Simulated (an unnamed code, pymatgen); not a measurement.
**An unknown phase: cell and symmetry from its lines**

Radiation: Mo Kα1 X-rays, λ = 0.7093 Å. One phase. It contains In, O and H. Its calculated density is 3.97 g/cm³.

Simulated with pymatgen: kinematic powder X-ray diffraction, neutral independent atoms without anomalous dispersion, Lorentz-polarisation factor of an unpolarised beam without monochromator; no thermal factor. Listed are lines of intensity 2 or more between 0° and 20°.

```csv
2θ (°),I
7.932,100.0
12.553,21.7
12.553,21.7
12.553,21.8
14.854,31.2
14.856,10.6
14.864,10.6
14.869,31.1
14.877,31.1
14.879,10.6
15.903,9.8
```

Find the lattice, the cell and the symmetry.

A cell with triclinic axes accounts for every line: 1/d² = h²a*² + k²b*² + l²c*² + 2kl b*c* cos α* + 2hl a*c* cos β* + 2hk a*b* cos γ*. Least squares over the listed lines gives a*² = 0.095030, b*² = 0.095030, c*² = 0.038037, 2b*c* cos α* = 0.000042, 2a*c* cos β* = -0.000225 and 2a*b* cos γ* = -0.095030 Å⁻².

```
2θ (°)  1/d² obs     hkl  1/d² calc
 7.932   0.03803     001    0.03804
12.553   0.09503     010    0.09503
12.553   0.09503     100    0.09503
12.553   0.09503     110    0.09503
14.854   0.13285     101    0.13284
14.856   0.13288     111    0.13288
14.864   0.13302  0 1 -1    0.13303
14.869   0.13311     011    0.13311
14.877   0.13326  1 1 -1    0.13325
14.879   0.13329  1 0 -1    0.13329
15.903   0.15215     002    0.15215
```

Cell: a = 3.7458 Å, b = 3.7457 Å, c = 5.1274 Å, α = 89.96°, β = 89.89°, γ = 60.00°; volume 62.3 Å³. Any other cell of this lattice indexes as well.

In the true structure no condition holds for general hkl: the lattice is primitive. The space group sets no further condition on zones or rows. Absences alone leave P1 and P-1; intensities must choose among them.

The cell's mass is ρV/1.6605 = 149 u, which 1 × InH2O2 (148.83 u each) matches.

The structure behind the pattern is InH2O2 in P-1 (no. 2):

```
site  atom       x       y       z
  1f    In     1/2       0     1/2
  2i     O  0.1662  0.6667  0.7125
  2i     H  0.1658  0.6669  0.9040
```

A made-up structure: cell and coordinates come from a PBE relaxation of a made-up starting structure.

Run times and hardware (InH2O2), all on 4 threads of Arm Neoverse V2, shared host:

| program | run | level | atoms | k-mesh | cutoff | wall time |
| --- | --- | --- | --- | --- | --- | --- |
| pymatgen | X-ray powder pattern | – | – | – | – | 1.1 s |
| unnamed code | cell relaxation | PBE | 5 | 8×8×5 | 420 eV | 47 s |

[Logs are printed without paths, hosts, clocks, repeated set-up lines and the standing remarks that a program may print on its own settings, such as how far it seeks lower states.]

[A formula made up here can match a known compound.]
